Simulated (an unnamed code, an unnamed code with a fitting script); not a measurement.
# GaN (F-43m): converging an RPA energy, part 3 of 4

How far must mesh and response cutoff go for RPA on GaN (F-43m)?

unnamed code; EXX+RPA on LDA, plane waves, norm-conserving pseudopotentials.

So far. Step 17 (Long-wave term, 4×4×4 mesh, cutoffs to 160 eV, 110 …): Extrapolated from these cutoffs, the correlation energy is -17.26 eV per atom (fit error 0.21); such a limit moves with the range of cutoffs.

In doubt: RPA on norm-conserving files with a d shell is listed as unsure, so the values of those runs are not to be relied on.

**18. Response cutoff, 4×4×4 mesh, cutoffs to 340 eV, 325 empty bands**

File input.yaml:

```yaml
crystal:
  lattice:
    - [0.0, 2.25350061, 2.25350061]
    - [2.25350061, 0.0, 2.25350061]
    - [2.25350061, 2.25350061, 0.0]
  atoms:
    - { symbol: Ga, position: [0.0, 0.0, 0.0] }
    - { symbol: "N", position: [0.25, 0.25, 0.25] }
kpoints:
  mp_grid: { grid: [4, 4, 4] }
hamiltonian:
  xc: lda
  pseudopotentials: { kind: nc, xc_functional: pbe }
scf:
  occupations: { method: fixed }
  lower_state_search: "off"
  convergence: { dr2_threshold: 1.0e-09 }
output:
  rpa_energy:
    ecut_chi_ladder: [204, 238, 272, 306, 340]
    long_wavelength: optical_limit
    n_empty_bands: 325
basis:
  ecutwfc: 1240.0
  xc_grid: 3
```

On the command line:

```console
> dft run input.yaml --threads 4 --pin off --max-ram 18432MiB --backend cpu --events-out ev --progress --plain --runs-dir out
```

Log:

```text
[...]
Crystal: 2 atoms, lattice volume = 22.888 Å³
Basis set: ecut = 1240 eV, 2229 PW (Γ), exchange–correlation on 120×120×120 points (27 copies of the dense FFT grid, shifted against one another)
Bands: 13, of which v1, the nominal top of the filled ones, is band 9 counted from 1 (8 counted from 0)
Symmetry: 24 space group operations
[...]
k-points: 8 of 64 (time reversal used)
[...]
( 0.0000,  0.2500, -0.2500)    0.98577     0.144099           0.141982   0.083576
    ( 0.0000,  0.2500,  0.5000)    1.15592     0.185467           0.182538   0.112138
    ( 0.0000,  0.0000,  0.5000)    1.20732     0.194171           0.190970   0.119168
    ( 0.0000,  0.5000,  0.5000)    1.39409     0.245940           0.241633   0.157093
  core–valence xc dropped  : E_EXX =     -1959.227194 eV   E_EXX+RPA =     -1997.531806 eV
  core–valence xc semilocal: E_EXX =     -2304.981339 eV   E_EXX+RPA =     -2343.285951 eV
[key lines of the parts left out:]
SCF converged after 8 iterations
Free energy (F): -2366.127068 eV
Fermi energy:    10.355736 eV
```

Run time: 58 s. Hardware: 4 threads of Arm Neoverse V2, shared host; peak memory 1.5 GiB.

Numbers from this step:

- exact exchange energy: -249.0539 eV
- RPA correlation energy: -38.30 eV

Extrapolated from these cutoffs, the correlation energy is -19.15 eV per atom (fit error 0.03); such a limit moves with the range of cutoffs.

**19. Response cutoff, 4×4×4 mesh, cutoffs to 340 eV, 342 empty bands, volume +5 %**

input.yaml, the sections that differ from step 18:

```yaml
crystal:
  lattice:
    - [0.0, 2.2904498101, 2.2904498101]
    - [2.2904498101, 0.0, 2.2904498101]
    - [2.2904498101, 2.2904498101, 0.0]
  atoms:
    - { symbol: Ga, position: [0.0, 0.0, 0.0] }
    - { symbol: "N", position: [0.25, 0.25, 0.25] }
output:
  rpa_energy:
    ecut_chi_ladder: [204, 238, 272, 306, 340]
    long_wavelength: optical_limit
    n_empty_bands: 342
# kpoints, hamiltonian, scf, basis: as in step 18
```

Log:

```text
[...]
Crystal: 2 atoms, lattice volume = 24.032 Å³
Basis set: ecut = 1240 eV, 2421 PW (Γ), exchange–correlation on 120×120×120 points (27 copies of the dense FFT grid, shifted against one another)
Bands: 13, of which v1, the nominal top of the filled ones, is band 9 counted from 1 (8 counted from 0)
Symmetry: 24 space group operations
[...]
k-points: 8 of 64 (time reversal used)
[...]
( 0.0000,  0.2500, -0.2500)    0.96987     0.142820           0.140756   0.082385
    ( 0.0000,  0.2500,  0.5000)    1.13727     0.183664           0.180809   0.110534
    ( 0.0000,  0.0000,  0.5000)    1.18784     0.192055           0.188935   0.117440
    ( 0.0000,  0.5000,  0.5000)    1.37161     0.243318           0.239123   0.154832
  core–valence xc dropped  : E_EXX =     -1959.109655 eV   E_EXX+RPA =     -1997.476164 eV
  core–valence xc semilocal: E_EXX =     -2304.833232 eV   E_EXX+RPA =     -2343.199741 eV
[key lines of the parts left out:]
SCF converged after 8 iterations
Free energy (F): -2366.055836 eV
Fermi energy:    9.583406 eV
```

The job ended after 64 s (4 threads; peak memory 1.7 GiB; 3.5 min of CPU time).

Numbers from this step:

```yaml
exact_exchange_energy: -248.0404 eV
rpa_correlation_energy: -38.37 eV
```

Extrapolated from these cutoffs, the correlation energy is -19.18 eV per atom (fit error 0.04); such a limit moves with the range of cutoffs.

**20. Bands, 4×4×4 mesh, cutoffs to 160 eV, 254 empty bands**

input.yaml, the sections that differ from step 19:

```yaml
crystal:
  lattice:
    - [0.0, 2.25350061, 2.25350061]
    - [2.25350061, 0.0, 2.25350061]
    - [2.25350061, 2.25350061, 0.0]
  atoms:
    - { symbol: Ga, position: [0.0, 0.0, 0.0] }
    - { symbol: "N", position: [0.25, 0.25, 0.25] }
output:
  rpa_energy:
    ecut_chi_ladder: [96, 112, 128, 144, 160]
    long_wavelength: optical_limit
    n_empty_bands: 254
# kpoints, hamiltonian, scf, basis: as in step 19
```

Log:

```text
[...]
Crystal: 2 atoms, lattice volume = 22.888 Å³
Basis set: ecut = 1240 eV, 2229 PW (Γ), exchange–correlation on 120×120×120 points (27 copies of the dense FFT grid, shifted against one another)
Bands: 13, of which v1, the nominal top of the filled ones, is band 9 counted from 1 (8 counted from 0)
Symmetry: 24 space group operations
[...]
k-points: 8 of 64 (time reversal used)
[...]
( 0.0000,  0.2500, -0.2500)    0.98577     0.144099           0.140793   0.083809
    ( 0.0000,  0.2500,  0.5000)    1.15592     0.185467           0.180898   0.112474
    ( 0.0000,  0.0000,  0.5000)    1.20732     0.194171           0.189178   0.119500
    ( 0.0000,  0.5000,  0.5000)    1.39409     0.245940           0.239239   0.157556
  core–valence xc dropped  : E_EXX =     -1959.227194 eV   E_EXX+RPA =     -1993.840108 eV
  core–valence xc semilocal: E_EXX =     -2304.981339 eV   E_EXX+RPA =     -2339.594252 eV
[key lines of the parts left out:]
SCF converged after 8 iterations
Free energy (F): -2366.127068 eV
Fermi energy:    10.355736 eV
```

It took 19 s on 4 threads; peak memory 1.1 GiB; 66 s of CPU time.

This step gave:

| Quantity | Value |
| --- | --- |
| exact exchange energy | -249.0539 eV |
| RPA correlation energy | -34.61 eV |

Extrapolated from these cutoffs, the correlation energy is -17.31 eV per atom (fit error 0.20); such a limit moves with the range of cutoffs.

**21. Bands, 4×4×4 mesh, cutoffs to 160 eV, 266 empty bands, volume +5 %**

input.yaml, the sections that differ from step 20:

```yaml
crystal:
  lattice:
    - [0.0, 2.2904498101, 2.2904498101]
    - [2.2904498101, 0.0, 2.2904498101]
    - [2.2904498101, 2.2904498101, 0.0]
  atoms:
    - { symbol: Ga, position: [0.0, 0.0, 0.0] }
    - { symbol: "N", position: [0.25, 0.25, 0.25] }
output:
  rpa_energy:
    ecut_chi_ladder: [96, 112, 128, 144, 160]
    long_wavelength: optical_limit
    n_empty_bands: 266
# kpoints, hamiltonian, scf, basis: as in step 20
```

Log:

```text
[...]
Crystal: 2 atoms, lattice volume = 24.032 Å³
Basis set: ecut = 1240 eV, 2421 PW (Γ), exchange–correlation on 120×120×120 points (27 copies of the dense FFT grid, shifted against one another)
Bands: 13, of which v1, the nominal top of the filled ones, is band 9 counted from 1 (8 counted from 0)
Symmetry: 24 space group operations
[...]
k-points: 8 of 64 (time reversal used)
[...]
( 0.0000,  0.2500, -0.2500)    0.96987     0.142820           0.139628   0.082640
    ( 0.0000,  0.2500,  0.5000)    1.13727     0.183664           0.179254   0.110880
    ( 0.0000,  0.0000,  0.5000)    1.18784     0.192055           0.187236   0.117805
    ( 0.0000,  0.5000,  0.5000)    1.37161     0.243318           0.236852   0.155294
  core–valence xc dropped  : E_EXX =     -1959.109655 eV   E_EXX+RPA =     -1993.814554 eV
  core–valence xc semilocal: E_EXX =     -2304.833232 eV   E_EXX+RPA =     -2339.538131 eV
[key lines of the parts left out:]
SCF converged after 8 iterations
Free energy (F): -2366.055836 eV
Fermi energy:    9.583406 eV
```

Wall time 21 s (4 threads); peak memory 1.2 GiB; 73 s of CPU time.

Numbers from this step:

```yaml
exact_exchange_energy: -248.0404 eV
rpa_correlation_energy: -34.70 eV
```

Extrapolated from these cutoffs, the correlation energy is -17.35 eV per atom (fit error 0.22); such a limit moves with the range of cutoffs.

**22. Wavefunction cutoff, 4×4×4 mesh, cutoffs to 160 eV, 105 empty bands**

input.yaml, the sections that differ from step 21:

```yaml
crystal:
  lattice:
    - [0.0, 2.25350061, 2.25350061]
    - [2.25350061, 0.0, 2.25350061]
    - [2.25350061, 2.25350061, 0.0]
  atoms:
    - { symbol: Ga, position: [0.0, 0.0, 0.0] }
    - { symbol: "N", position: [0.25, 0.25, 0.25] }
output:
  rpa_energy:
    ecut_chi_ladder: [96, 112, 128, 144, 160]
    long_wavelength: optical_limit
    n_empty_bands: 105
basis:
  ecutwfc: 868
  xc_grid: 3
# kpoints, hamiltonian, scf: as in step 21
```

Log:

```text
Warning: basis.ecutwfc = 868 eV is below the records' recommended 1240 eV, and the density's cutoff is lower with it unless basis.ecutrho_ratio is high enough to keep the records' density cutoff: compare with a run at a higher cutoff
[...]
Crystal: 2 atoms, lattice volume = 22.888 Å³
Basis set: ecut = 868 eV, 1363 PW (Γ), exchange–correlation on 96×96×96 points (27 copies of the dense FFT grid, shifted against one another)
[...]
( 0.0000,  0.2500, -0.2500)    0.98577     0.144214           0.133852   0.083885
    ( 0.0000,  0.2500,  0.5000)    1.15592     0.185594           0.171322   0.112572
    ( 0.0000,  0.0000,  0.5000)    1.20732     0.194288           0.178711   0.119601
    ( 0.0000,  0.5000,  0.5000)    1.39409     0.246074           0.225256   0.157686
  core–valence xc dropped  : E_EXX =     -1959.072163 eV   E_EXX+RPA =     -1993.555765 eV
  core–valence xc semilocal: E_EXX =     -2304.558086 eV   E_EXX+RPA =     -2339.041688 eV
[key lines of the parts left out:]
SCF converged after 8 iterations
Free energy (F): -2365.749930 eV
Fermi energy:    10.356711 eV
```

Wall time 7.1 s (4 threads); peak memory 0.43 GiB; 25 s of CPU time.

This step gave:

* exact exchange energy: -249.0586 eV
* RPA correlation energy: -34.48 eV

Extrapolated from these cutoffs, the correlation energy is -17.24 eV per atom (fit error 0.20); such a limit moves with the range of cutoffs.

**23. Wavefunction cutoff, 4×4×4 mesh, cutoffs to 160 eV, 110 empty bands, volume +5 %**

input.yaml, the sections that differ from step 22:

```yaml
crystal:
  lattice:
    - [0.0, 2.2904498101, 2.2904498101]
    - [2.2904498101, 0.0, 2.2904498101]
    - [2.2904498101, 2.2904498101, 0.0]
  atoms:
    - { symbol: Ga, position: [0.0, 0.0, 0.0] }
    - { symbol: "N", position: [0.25, 0.25, 0.25] }
output:
  rpa_energy:
    ecut_chi_ladder: [96, 112, 128, 144, 160]
    long_wavelength: optical_limit
    n_empty_bands: 110
# kpoints, hamiltonian, scf, basis: as in step 22
```

Log:

```text
[...]
Crystal: 2 atoms, lattice volume = 24.032 Å³
Basis set: ecut = 868 eV, 1411 PW (Γ), exchange–correlation on 96×96×96 points (27 copies of the dense FFT grid, shifted against one another)
Bands: 13, of which v1, the nominal top of the filled ones, is band 9 counted from 1 (8 counted from 0)
Symmetry: 24 space group operations
[...]
k-points: 8 of 64 (time reversal used)
[...]
( 0.0000,  0.2500, -0.2500)    0.96987     0.142935           0.132990   0.082715
    ( 0.0000,  0.2500,  0.5000)    1.13727     0.183790           0.170093   0.110976
    ( 0.0000,  0.0000,  0.5000)    1.18784     0.192172           0.177219   0.117904
    ( 0.0000,  0.5000,  0.5000)    1.37161     0.243451           0.223467   0.155422
  core–valence xc dropped  : E_EXX =     -1958.953236 eV   E_EXX+RPA =     -1993.527599 eV
  core–valence xc semilocal: E_EXX =     -2304.405364 eV   E_EXX+RPA =     -2338.979727 eV
[key lines of the parts left out:]
SCF converged after 8 iterations
Free energy (F): -2365.674811 eV
Fermi energy:    9.585869 eV
```

Run time: 7.5 s. Hardware: 4 threads; peak memory 0.45 GiB.

Numbers from this step:

* exact exchange energy: -248.0435 eV
* RPA correlation energy: -34.57 eV

Extrapolated from these cutoffs, the correlation energy is -17.29 eV per atom (fit error 0.21); such a limit moves with the range of cutoffs.

**24. Pair-density box, 4×4×4 mesh, cutoffs to 160 eV, 105 empty bands**

input.yaml, the sections that differ from step 23:

```yaml
crystal:
  lattice:
    - [0.0, 2.25350061, 2.25350061]
    - [2.25350061, 0.0, 2.25350061]
    - [2.25350061, 2.25350061, 0.0]
  atoms:
    - { symbol: Ga, position: [0.0, 0.0, 0.0] }
    - { symbol: "N", position: [0.25, 0.25, 0.25] }
output:
  rpa_energy:
    ecut_chi_ladder: [96, 112, 128, 144, 160]
    long_wavelength: optical_limit
    n_empty_bands: 105
    ecutfock_ratio: 2
basis:
  ecutwfc: 1240.0
  xc_grid: 3
# kpoints, hamiltonian, scf: as in step 23
```

Log:

```text
[...]
Crystal: 2 atoms, lattice volume = 22.888 Å³
Basis set: ecut = 1240 eV, 2229 PW (Γ), exchange–correlation on 120×120×120 points (27 copies of the dense FFT grid, shifted against one another)
Bands: 13, of which v1, the nominal top of the filled ones, is band 9 counted from 1 (8 counted from 0)
Symmetry: 24 space group operations
[...]
k-points: 8 of 64 (time reversal used)
[...]
( 0.0000,  0.2500, -0.2500)    0.98577     0.144099           0.133836   0.083817
    ( 0.0000,  0.2500,  0.5000)    1.15592     0.185467           0.171328   0.112485
    ( 0.0000,  0.0000,  0.5000)    1.20732     0.194171           0.178736   0.119512
    ( 0.0000,  0.5000,  0.5000)    1.39409     0.245940           0.225309   0.157572
  core–valence xc dropped  : E_EXX =     -1959.227194 eV   E_EXX+RPA =     -1993.771988 eV
  core–valence xc semilocal: E_EXX =     -2304.981339 eV   E_EXX+RPA =     -2339.526133 eV
[key lines of the parts left out:]
SCF converged after 8 iterations
Free energy (F): -2366.127068 eV
Fermi energy:    10.355736 eV
```

The job ended after 8 s (4 threads; peak memory 0.52 GiB).

Numbers from this step:

* exact exchange energy: -249.0539 eV
* RPA correlation energy: -34.54 eV

Extrapolated from these cutoffs, the correlation energy is -17.27 eV per atom (fit error 0.20); such a limit moves with the range of cutoffs.

**25. Pair-density box, 4×4×4 mesh, cutoffs to 160 eV, 110 empty bands, volume +5 %**

input.yaml, the sections that differ from step 24:

```yaml
crystal:
  lattice:
    - [0.0, 2.2904498101, 2.2904498101]
    - [2.2904498101, 0.0, 2.2904498101]
    - [2.2904498101, 2.2904498101, 0.0]
  atoms:
    - { symbol: Ga, position: [0.0, 0.0, 0.0] }
    - { symbol: "N", position: [0.25, 0.25, 0.25] }
output:
  rpa_energy:
    ecut_chi_ladder: [96, 112, 128, 144, 160]
    long_wavelength: optical_limit
    n_empty_bands: 110
    ecutfock_ratio: 2
# kpoints, hamiltonian, scf, basis: as in step 24
```

Log:

```text
[...]
Crystal: 2 atoms, lattice volume = 24.032 Å³
Basis set: ecut = 1240 eV, 2421 PW (Γ), exchange–correlation on 120×120×120 points (27 copies of the dense FFT grid, shifted against one another)
Bands: 13, of which v1, the nominal top of the filled ones, is band 9 counted from 1 (8 counted from 0)
Symmetry: 24 space group operations
[...]
k-points: 8 of 64 (time reversal used)
[...]
( 0.0000,  0.2500, -0.2500)    0.96987     0.142820           0.132975   0.082648
    ( 0.0000,  0.2500,  0.5000)    1.13727     0.183664           0.170099   0.110891
    ( 0.0000,  0.0000,  0.5000)    1.18784     0.192055           0.177245   0.117817
    ( 0.0000,  0.5000,  0.5000)    1.37161     0.243318           0.223522   0.155310
  core–valence xc dropped  : E_EXX =     -1959.109655 eV   E_EXX+RPA =     -1993.746042 eV
  core–valence xc semilocal: E_EXX =     -2304.833232 eV   E_EXX+RPA =     -2339.469620 eV
[key lines of the parts left out:]
SCF converged after 8 iterations
Free energy (F): -2366.055836 eV
Fermi energy:    9.583406 eV
```

Run time: 8.1 s. Hardware: 4 threads; peak memory 0.55 GiB.

This step gave:

* exact exchange energy: -248.0404 eV
* RPA correlation energy: -34.64 eV

Extrapolated from these cutoffs, the correlation energy is -17.32 eV per atom (fit error 0.21); such a limit moves with the range of cutoffs.

**26. k mesh, 6×6×6 mesh, cutoffs to 160 eV, 105 empty bands**

input.yaml, the sections that differ from step 25:

```yaml
crystal:
  lattice:
    - [0.0, 2.25350061, 2.25350061]
    - [2.25350061, 0.0, 2.25350061]
    - [2.25350061, 2.25350061, 0.0]
  atoms:
    - { symbol: Ga, position: [0.0, 0.0, 0.0] }
    - { symbol: "N", position: [0.25, 0.25, 0.25] }
kpoints:
  mp_grid: { grid: [6, 6, 6] }
output:
  rpa_energy:
    ecut_chi_ladder: [96, 112, 128, 144, 160]
    long_wavelength: optical_limit
    n_empty_bands: 105
# hamiltonian, scf, basis: as in step 25
```

Log:

```text
[...]
Crystal: 2 atoms, lattice volume = 22.888 Å³
Basis set: ecut = 1240 eV, 2229 PW (Γ), exchange–correlation on 120×120×120 points (27 copies of the dense FFT grid, shifted against one another)
Bands: 13, of which v1, the nominal top of the filled ones, is band 9 counted from 1 (8 counted from 0)
Symmetry: 24 space group operations
[...]
k-points: 16 of 216 (time reversal used)
[...]
( 0.0000,  0.1667, -0.1667)    0.65718     0.073189           0.068658   0.038959
    ( 0.0000,  0.1667,  0.3333)    0.77061     0.096520           0.090284   0.052972
    ( 0.0000,  0.0000,  0.3333)    0.80488     0.102116           0.095311   0.057013
    ( 0.0000,  0.3333,  0.3333)    0.92940     0.132490           0.123405   0.075824
  core–valence xc dropped  : E_EXX =     -1959.258486 eV   E_EXX+RPA =     -1993.785390 eV
  core–valence xc semilocal: E_EXX =     -2305.003587 eV   E_EXX+RPA =     -2339.530491 eV
[key lines of the parts left out:]
SCF converged after 8 iterations
Free energy (F): -2366.192922 eV
Fermi energy:    10.310466 eV
```

Run time: 46 s. Hardware: 4 threads; peak memory 0.57 GiB; 2.8 min of CPU time.

Numbers from this step:

| Quantity | Value |
| --- | --- |
| exact exchange energy | -248.9426 eV |
| RPA correlation energy | -34.53 eV |

Extrapolated from these cutoffs, the correlation energy is -17.26 eV per atom (fit error 0.22); such a limit moves with the range of cutoffs.

**27. k mesh, 6×6×6 mesh, cutoffs to 160 eV, 110 empty bands, volume +5 %**

input.yaml, the sections that differ from step 26:

```yaml
crystal:
  lattice:
    - [0.0, 2.2904498101, 2.2904498101]
    - [2.2904498101, 0.0, 2.2904498101]
    - [2.2904498101, 2.2904498101, 0.0]
  atoms:
    - { symbol: Ga, position: [0.0, 0.0, 0.0] }
    - { symbol: "N", position: [0.25, 0.25, 0.25] }
output:
  rpa_energy:
    ecut_chi_ladder: [96, 112, 128, 144, 160]
    long_wavelength: optical_limit
    n_empty_bands: 110
# kpoints, hamiltonian, scf, basis: as in step 26
```

Log:

```text
[...]
Crystal: 2 atoms, lattice volume = 24.032 Å³
Basis set: ecut = 1240 eV, 2421 PW (Γ), exchange–correlation on 120×120×120 points (27 copies of the dense FFT grid, shifted against one another)
Bands: 13, of which v1, the nominal top of the filled ones, is band 9 counted from 1 (8 counted from 0)
Symmetry: 24 space group operations
[...]
k-points: 16 of 216 (time reversal used)
[...]
( 0.0000,  0.1667, -0.1667)    0.64658     0.072718           0.068352   0.038398
    ( 0.0000,  0.1667,  0.3333)    0.75818     0.095816           0.089807   0.052191
    ( 0.0000,  0.0000,  0.3333)    0.79190     0.101269           0.094711   0.056203
    ( 0.0000,  0.3333,  0.3333)    0.91440     0.131398           0.122644   0.074747
  core–valence xc dropped  : E_EXX =     -1959.139926 eV   E_EXX+RPA =     -1993.735638 eV
  core–valence xc semilocal: E_EXX =     -2304.854399 eV   E_EXX+RPA =     -2339.450111 eV
[key lines of the parts left out:]
SCF converged after 8 iterations
Free energy (F): -2366.122250 eV
Fermi energy:    9.537077 eV
```

Wall time 46 s (4 threads); peak memory 0.61 GiB.

Numbers from this step:

```yaml
exact_exchange_energy: -247.9268 eV
rpa_correlation_energy: -34.60 eV
```

Extrapolated from these cutoffs, the correlation energy is -17.30 eV per atom (fit error 0.22); such a limit moves with the range of cutoffs.

[end of part 3 of 4]

[Paths, hosts, dates, memory and timing lines, banners, echoed tables and standing remarks are left out of the program output.]

[Logs are printed without paths, hosts, clocks, repeated set-up lines and the standing remarks that a program may print on its own settings, such as how far it seeks lower states.]

[Runs of the session that timed out or met a known fault of the program may be left out.]

[Hosts, paths, dates, database ids (printed as entryN), source tags and the programs' standing remarks are cut or masked in the printed files.]
